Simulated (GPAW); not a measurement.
# 1T-CaI2 monolayer: simulated STM images

Wanted: filled- and empty-state images of 1T-CaI2 monolayer, with its work function.

Program: GPAW 26.7.0. Level of theory: GPAW, PAW setups; layer in a repeated cell with vacuum, relaxation of atoms and in-plane cell, in the first sound run; inputs show where later runs differ. Results are calculated unless marked as measured.

### 1. The starting structure

The cell holds 3 atoms: 2 I and 1 Ca. Its edges and angles: a = 4.550 Å, b = 4.550 Å, c = 17.224 Å, α = 90.0°, β = 90.0°, γ = 120.0°. Vacuum lies along c.

### 2. Relaxing the atoms

The atoms are relaxed first, since the surface dipole, and with it the work function, follows the positions of the outer layers.

Input file run.py:

```python
import json
import numpy as np
from ase import Atoms
from ase.filters import FrechetCellFilter
from ase.optimize import BFGS
from gpaw import GPAW, PW

slab = Atoms(
    ['I', 'Ca', 'I'],
    positions=[
        [2.27500, 1.31347, 7.00000],
        [0.00000, 0.00000, 8.61180],
        [-0.00000, 2.62694, 10.22359]],
    cell=[[4.55, 0.0, 0.0], [-2.275, 3.94042, 0.0], [0.0, 0.0, 17.2236]],
    pbc=[True, True, True])

slab.calc = GPAW(mode=PW(600), xc='PBE', kpts={'size': (9, 9, 1), 'gamma': True},
                 occupations={'name': 'fermi-dirac', 'width': 0.05}, nbands='160%',
                 convergence={'density': 1e-05}, maxiter=200,
                 symmetry={'tolerance': 1e-3}, txt='slab.txt')
result = {}
# The in-plane cell is free; stress needs a cell that repeats along all three vectors
path = []
opt = BFGS(FrechetCellFilter(slab, mask=[1, 1, 0, 0, 0, 1]), maxstep=0.2)
opt.attach(lambda: path.append((slab.get_potential_energy(), slab.positions.tolist(), slab.get_forces().tolist())))
result['relaxed'] = bool(opt.run(fmax=0.02, steps=45))
result['path'] = path
result['cell'] = slab.cell.tolist()
print('in-plane lattice', slab.cell.cellpar().round(4)[[0, 1, 5]])
energy = slab.get_potential_energy()
fermi = slab.calc.get_fermi_level()
v = slab.calc.get_electrostatic_potential().mean((0, 1)) - fermi
n = slab.calc.get_pseudo_density().mean((0, 1))
L = slab.cell[2, 2]
z = np.arange(len(v)) * L / len(v)
low, high = slab.positions[:, 2].min(), slab.positions[:, 2].max()
below, above = np.interp([low - 4.8, high + 4.8], z, v)
slopes = [np.interp(x, z, np.gradient(v, z)) for x in (low - 4.8, high + 4.8)]
eps = np.array([[slab.calc.get_eigenvalues(k, s) for k in range(len(slab.calc.get_ibz_k_points()))]
                for s in range(slab.calc.get_number_of_spins())]) - fermi
top, bottom = eps[eps < 0].max(), eps[eps > 0].min()
dipole = slab.get_dipole_moment()[2]
print(f'energy {energy:.4f} eV, Fermi level {fermi:.4f} eV, dipole {dipole:.5f} e A')
print(f'potential 4.8 A off the faces, from the Fermi level: lower {below:.4f} eV, upper {above:.4f} eV')
print(f'slope of the potential there: lower {slopes[0]:.5f}, upper {slopes[1]:.5f} eV/A')
print(f'nearest levels on the mesh: {top:.4f} and {bottom:.4f} eV')
print('magnetic moment', round(slab.get_magnetic_moment(), 3))
result.update(energy=energy, fermi=fermi, dipole=dipole, below=below, above=above, slopes=slopes, edges=[top, bottom],
              z=z.tolist(), v=v.tolist(), n=n.tolist(), positions=slab.positions.tolist(),
              forces=slab.get_forces(apply_constraint=False).tolist(), moments=slab.get_magnetic_moments().tolist())
json.dump(result, open('result.json', 'w'))
```

Started as:

```
OMP_NUM_THREADS=1 OPENBLAS_NUM_THREADS=1 python run.py
```

Log:

```text
Step          Energy          fmax
BFGS:    0       -9.889931        0.560180
BFGS:    1       -9.903652        0.507588
BFGS:    2       -9.960190        0.125597
BFGS:    3       -9.961452        0.100653
BFGS:    4       -9.962311        0.121048
BFGS:    5       -9.964531        0.145887
BFGS:    6       -9.967895        0.145400
BFGS:    7       -9.971450        0.096919
BFGS:    8       -9.973126        0.032259
BFGS:    9       -9.973423        0.005303
in-plane lattice [  4.5454   4.5454 120.    ]
energy -9.9734 eV, Fermi level -1.6366 eV, dipole 0.00005 e A
potential 4.8 A off the faces, from the Fermi level: lower 4.9359 eV, upper 4.9362 eV
slope of the potential there: lower -0.00017, upper 0.00006 eV/A
nearest levels on the mesh: -1.8138 and 2.1310 eV
magnetic moment 0.0
```

Run time: 4.9 min. Hardware: 1 thread of Intel Xeon Platinum 8375C at 2.90GHz (Ice Lake), shared host; peak memory 0.39 GiB.

Numbers from this step:

```
dipole along the normal                    : 5.45e-5 e·Å
levels nearest the Fermi level on the mesh : -1.814, 2.131 eV from the Fermi level
```

The electrostatic potential energy of an electron (without an applied field's), less the Fermi level, planar mean by z:

```tsv
z (Å)	electrostatic potential energy of an electron (without an applied field's), less the Fermi level, planar mean (eV)
0	4.94
1	4.94
2	4.94
3	4.94
4	4.93
5	4.75
6	1.32
7	-10.9
8	-2.45
9	-4.57
10	-7.44
11	-1.61
12	4.56
13	4.92
14	4.94
15	4.94
16	4.94
17	4.94
```

The pseudo valence density, planar mean oscillates, so the rows of the table below give means over windows of 1.14 Å about each position, cut where the curve ends. Its maxima inside the range that stand out by 2 % of the span (Å: e/Å³): 6.3: 0.218, 7.4: 0.242, 8.6: 0.544, 9.8: 0.242, 10.9: 0.218. Its minima: 6.9: 0.110, 7.7: 0.196, 9.5: 0.196, 10.4: 0.110.

The pseudo valence density, planar mean by z; means over each step:

z (Å), pseudo valence density, planar mean (e/Å³) and a bar:
```
     2.85      0.000 
     3.99      0.001 
     5.13      0.022 ##
     6.27      0.156 ############
     7.41      0.199 ###############
     8.55      0.396 ##############################
     9.69      0.211 ################
    10.83      0.161 ############
    11.97      0.030 ##
    13.11      0.001 
    14.25      0.000
```

The relaxation lowered the energy of the cell by 0.0835 eV (energies extrapolated to zero smearing; the optimiser's log prints free energies). The largest force left on a free atom is 0.0053 eV/Å.

### 3. The slab's potential

The work function is the vacuum plateau of the electrostatic potential less the Fermi level; a dipole layer lets the two faces have plateaus of their own.

This step: GPAW, PAW setups; slab in vacuum (GPAW 26.7.0).

The cell differs from the one that the last finished run ended in (c 17.224 → 17.537 Å).

Input file run.py:

```python
import json
import numpy as np
from ase import Atoms
from ase.dft.stm import STM
from gpaw import GPAW, PW

slab = Atoms(
    ['I', 'Ca', 'I'],
    positions=[
        [2.27271, 1.31215, 7.00000],
        [-0.00000, -0.00000, 8.76841],
        [-0.00000, 2.62429, 10.53681]],
    cell=[[4.54542, 0.0, 0.0], [-2.27271, 3.93645, 0.0], [0.0, 0.0, 17.5368]],
    pbc=[True, True, False])

slab.calc = GPAW(mode=PW(400), xc='PBE', kpts={'size': (9, 9, 1), 'gamma': True},
                 occupations={'name': 'fermi-dirac', 'width': 0.05}, nbands='160%',
                 convergence={'density': 1e-05}, maxiter=200,
                 poissonsolver={'dipolelayer': 'xy'},
                 symmetry={'tolerance': 1e-3}, txt='slab.txt')
result = {}
energy = slab.get_potential_energy()
fermi = slab.calc.get_fermi_level()
v = slab.calc.get_electrostatic_potential().mean((0, 1)) - fermi
n = slab.calc.get_pseudo_density().mean((0, 1))
L = slab.cell[2, 2]
z = np.arange(len(v)) * L / len(v)
low, high = slab.positions[:, 2].min(), slab.positions[:, 2].max()
below, above = np.interp([low - 4.8, high + 4.8], z, v)
slopes = [np.interp(x, z, np.gradient(v, z)) for x in (low - 4.8, high + 4.8)]
eps = np.array([[slab.calc.get_eigenvalues(k, s) for k in range(len(slab.calc.get_ibz_k_points()))]
                for s in range(slab.calc.get_number_of_spins())]) - fermi
top, bottom = eps[eps < 0].max(), eps[eps > 0].min()
dipole = slab.get_dipole_moment()[2]
print(f'energy {energy:.4f} eV, Fermi level {fermi:.4f} eV, dipole {dipole:.5f} e A')
print(f'potential 4.8 A off the faces, from the Fermi level: lower {below:.4f} eV, upper {above:.4f} eV')
print(f'slope of the potential there: lower {slopes[0]:.5f}, upper {slopes[1]:.5f} eV/A')
print(f'nearest levels on the mesh: {top:.4f} and {bottom:.4f} eV')
print('magnetic moment', round(slab.get_magnetic_moment(), 3))
result.update(energy=energy, fermi=fermi, dipole=dipole, below=below, above=above, slopes=slopes, edges=[top, bottom],
              z=z.tolist(), v=v.tolist(), n=n.tolist(), positions=slab.positions.tolist(),
              forces=slab.get_forces(apply_constraint=False).tolist(), moments=slab.get_magnetic_moments().tolist())

# Images need the states of the whole zone, up to time reversal
slab.calc = slab.calc.fixed_density(symmetry={'point_group': False}, txt='states.txt', nbands='280%',
                                    convergence={'bands': 'CBM+2.3'})
stm = STM(slab)
result['stm'] = []
for bias in [-1.5, 2.0]:
    height = high + 3.5
    current = stm.get_averaged_current(bias, height)
    x, y, h = stm.scan(bias, current)
    i, f = divmod(height / L * stm.ldos.shape[2], 1)
    I = abs((1 - f) * stm.ldos[:, :, int(i)] + f * stm.ldos[:, :, int(i) + 1])
    print(f'bias {bias} V: mean current at 3.5 A {current:.4e}, corrugation {np.ptp(h):.4f} A')
    result['stm'].append(dict(bias=bias, current=current, h=(h - high).tolist(), I=I.tolist()))
json.dump(result, open('result.json', 'w'))
```

Log:

```text
energy -9.9464 eV, Fermi level -1.0487 eV, dipole 0.00032 e A
potential 4.8 A off the faces, from the Fermi level: lower 4.2900 eV, upper 4.2883 eV
slope of the potential there: lower -0.00012, upper 0.00012 eV/A
nearest levels on the mesh: -2.4606 and 1.4829 eV
magnetic moment 0.0
bias -1.5 V: mean current at 3.5 A 0.0000e+00, corrugation 0.0000 A
bias 2.0 V: mean current at 3.5 A 1.0765e-05, corrugation 0.6394 A
```

It took 89 s on 1 thread; peak memory 0.42 GiB.

Numbers from this step:

```yaml
dipole_along_the_normal: 3.19e-4 e·Å
levels_nearest_the_fermi_level_on_the_mesh: -2.461, 1.483 eV from the Fermi level
upper_work_function: 4.288 eV
lower_work_function: 4.290 eV
corrugation_2: 0.6394 Å
upper_ionisation_energy: 6.749 eV
```

The electrostatic potential energy of an electron (without an applied field's), less the Fermi level, planar mean by z:

z (Å), electrostatic potential energy of an electron (without an applied field's), less the Fermi level, planar mean (eV) and a bar from the least value:
```
        0        4.3 ##############################
        1        4.3 ##############################
        2        4.3 ##############################
        3        4.3 ##############################
        4        4.3 ##############################
        5        4.2 ##############################
        6        2.0 ##########################
        7      -12.3 
        8       -2.5 ##################
        9       -7.0 ##########
       10       -5.5 ############
       11       -5.2 #############
       12        3.7 #############################
       13        4.3 ##############################
       14        4.3 ##############################
       15        4.3 ##############################
       16        4.3 ##############################
       17        4.3 ##############################
```

The pseudo valence density, planar mean oscillates, so the rows of the table below give means over windows of 1.08 Å about each position, cut where the curve ends. Its maxima inside the range that stand out by 2 % of the span (Å: e/Å³): 6.5: 0.219, 7.6: 0.239, 8.9: 0.518, 10.0: 0.239, 11.0: 0.218. Its minima: 6.9: 0.115, 8.0: 0.195, 9.5: 0.195, 10.6: 0.115.

Pseudo valence density, planar mean against z; means over each step:

```tsv
z (Å)	pseudo valence density, planar mean (e/Å³)
2.70	9.2e-6
3.78	2.4e-4
4.86	0.00604
5.94	0.101
7.02	0.177
8.10	0.276
9.18	0.344
10.26	0.183
11.34	0.140
12.42	0.0130
13.50	5.2e-4
14.58	2.0e-5
```

Tip height over the top atom over a1 and a2. Sample bias 2 V, constant current at the mean current 3.5 Å over the top atom.

Ten even steps from '0' (3.10 Å) to '9' (3.74 Å):
```
555566667777766665555
555666778888776665555
556677888888877665555
566778899998877665555
566789999999876655555
567889999998876554445
567899999998765544445
678899999988765433345
678899999887654322345
678899998876543222345
678889888765322112235
677888877653211011235
667777766542100001245
566776655432100012345
566666554321000012345
566665543221101122345
555555443222112223445
555555443332223334455
555555444443344444555
555555555555555555555
555555556666665555555
```
Columns: a1 from 0 to 0.952; rows upwards: a2 from 0 to 0.952.

Local density of states summed over the bias window over a1 and a2. Sample bias 2 V, constant height 3.5 Å over the top atom.

Values in units of 1e-5 arbitrary, 12 rows by 16 columns, each cell a mean:
```
1.0 1.0 1.0 1.1 1.1 1.2 1.3 1.3 1.3 1.2 1.2 1.1 1.1 1.0 1.0 1.0
1.0 1.0 1.1 1.2 1.3 1.5 1.5 1.5 1.5 1.4 1.3 1.2 1.1 1.0 1.0 1.0
1.0 1.1 1.2 1.4 1.6 1.7 1.8 1.7 1.6 1.4 1.2 1.1 1.0 0.9 0.9 0.9
1.0 1.2 1.4 1.6 1.8 1.9 1.8 1.7 1.5 1.3 1.1 1.0 0.9 0.9 0.9 0.9
1.1 1.3 1.5 1.7 1.8 1.8 1.7 1.6 1.4 1.1 1.0 0.9 0.8 0.8 0.8 0.9
1.1 1.3 1.5 1.6 1.6 1.6 1.5 1.3 1.1 0.9 0.8 0.8 0.7 0.8 0.8 0.9
1.1 1.2 1.4 1.4 1.4 1.3 1.2 1.0 0.9 0.8 0.7 0.7 0.7 0.7 0.8 0.9
1.1 1.2 1.2 1.2 1.2 1.1 1.0 0.9 0.8 0.7 0.7 0.7 0.7 0.7 0.8 0.9
1.0 1.1 1.1 1.1 1.0 0.9 0.8 0.8 0.7 0.7 0.7 0.7 0.7 0.8 0.8 0.9
1.0 1.0 1.0 1.0 0.9 0.9 0.8 0.8 0.7 0.7 0.7 0.7 0.8 0.8 0.9 0.9
1.0 1.0 1.0 1.0 0.9 0.9 0.9 0.8 0.8 0.8 0.8 0.8 0.9 0.9 0.9 1.0
1.0 1.0 1.0 1.0 1.0 1.0 1.0 1.0 1.0 1.0 1.0 1.0 1.0 1.0 1.0 1.0
```
Columns: a1 from 0 to 0.952; rows upwards: a2 from 0 to 0.952.

The layer is gapped, so the Fermi level lies somewhere inside the gap, set by smearing and numerics, and these work functions are no property of the material; the band edges below the vacuum level are. The potential is flat to 1.2e-4 eV/Å where it is read, so the vacuum is wide enough. At -1.5 V the search found no usable constant-current contour near the set height, since the window lies inside the gap and carries no current, so the printed corrugation is no image; it is left out.

### 4. A changed run

One more run, with changed settings.

Edit run.py of step 3 so:

```diff
@@ -3,4 +3,3 @@
 from ase import Atoms
-from ase.dft.stm import STM
-from gpaw import GPAW, PW
+from gpaw import GPAW
 
@@ -15,5 +14,5 @@
 
-slab.calc = GPAW(mode=PW(400), xc='PBE', kpts={'size': (9, 9, 1), 'gamma': True},
+slab.calc = GPAW(mode='fd', h=0.4, xc='PBE', kpts={'size': (9, 9, 1), 'gamma': True},
                  occupations={'name': 'fermi-dirac', 'width': 0.05}, nbands='160%',
-                 convergence={'density': 1e-05}, maxiter=200,
+                 convergence={'density': 1e-05}, maxiter=100,
                  poissonsolver={'dipolelayer': 'xy'},
@@ -42,16 +41,2 @@
               forces=slab.get_forces(apply_constraint=False).tolist(), moments=slab.get_magnetic_moments().tolist())
-
-# Images need the states of the whole zone, up to time reversal
-slab.calc = slab.calc.fixed_density(symmetry={'point_group': False}, txt='states.txt', nbands='280%',
-                                    convergence={'bands': 'CBM+2.3'})
-stm = STM(slab)
-result['stm'] = []
-for bias in [-1.5, 2.0]:
-    height = high + 3.5
-    current = stm.get_averaged_current(bias, height)
-    x, y, h = stm.scan(bias, current)
-    i, f = divmod(height / L * stm.ldos.shape[2], 1)
-    I = abs((1 - f) * stm.ldos[:, :, int(i)] + f * stm.ldos[:, :, int(i) + 1])
-    print(f'bias {bias} V: mean current at 3.5 A {current:.4e}, corrugation {np.ptp(h):.4f} A')
-    result['stm'].append(dict(bias=bias, current=current, h=(h - high).tolist(), I=I.tolist()))
 json.dump(result, open('result.json', 'w'))
```

Log:

```text
energy -16.9208 eV, Fermi level -6.7446 eV, dipole 0.00016 e A
potential 4.8 A off the faces, from the Fermi level: lower 6.7454 eV, upper 6.7438 eV
slope of the potential there: lower -0.00008, upper 0.00008 eV/A
nearest levels on the mesh: -0.0038 and 0.0222 eV
magnetic moment 0.0
```

Elapsed: 17 s, on 1 thread; peak memory 0.14 GiB.

The run finished. A setting was moved off its sound value on purpose, so it serves as a test and not as the result.

The fault put into the input: a grid far too coarse (mode = "fd" and h = 0.4).

Side by side:

```tsv
quantity	this run	sound run	difference
upper work function (eV)	6.7438	4.2883	2.46
lower work function (eV)	6.7454	4.2900	2.46
```

The two runs differ clearly in the upper work function: 6.74 eV against 4.29 eV.

### 5. Results

- work function, both faces (Fermi level placed in the gap by the smearing): 4.29 eV
- ionisation energy from the upper face (highest filled level on the mesh): 6.75 eV
- electron affinity from the upper face (lowest empty Kohn-Sham level on the mesh): 2.81 eV
- dipole along the normal: 3.2e-4 e Å, near the numerical noise
- corrugation at 2 V: 0.639 Å

At 2 V the tip height varies by 0.64 Å over the cell. Negative sample bias images filled states, positive bias empty ones. The levels nearest the Fermi level on the mesh lie 3.94 eV apart, so the slab is gapped there: the smearing puts the Fermi level inside the gap, and from either face the ionisation energy is the work function plus 2.5 eV. Both are Kohn-Sham levels on the mesh, and semilocal gaps are too small, so the affinity tends to come out too large and the ionisation energy too small. The images are of Tersoff-Hamann type: an s-wave tip, no tip-sample forces, heights closer than in a microscope. With elements this heavy, spin-orbit coupling can move band edges by tenths of an eV. Biases count from a Fermi level whose place in the gap is arbitrary, so only their reach past the band edges has a meaning. The small printed dipole stands for a step of -3.2 meV from the lower to the upper face, and the probes find -1.7 meV; values this small are near the numerical noise of both. The layer's cell and atoms come from the relaxation; spin-orbit coupling and temperature are left out.

[Logs are printed without paths, hosts, clocks, repeated set-up lines and the standing remarks that a program may print on its own settings, such as how far it seeks lower states.]

[Hosts, paths, dates, database ids (printed as entryN), source tags and the programs' standing remarks are cut or masked in the printed files.]
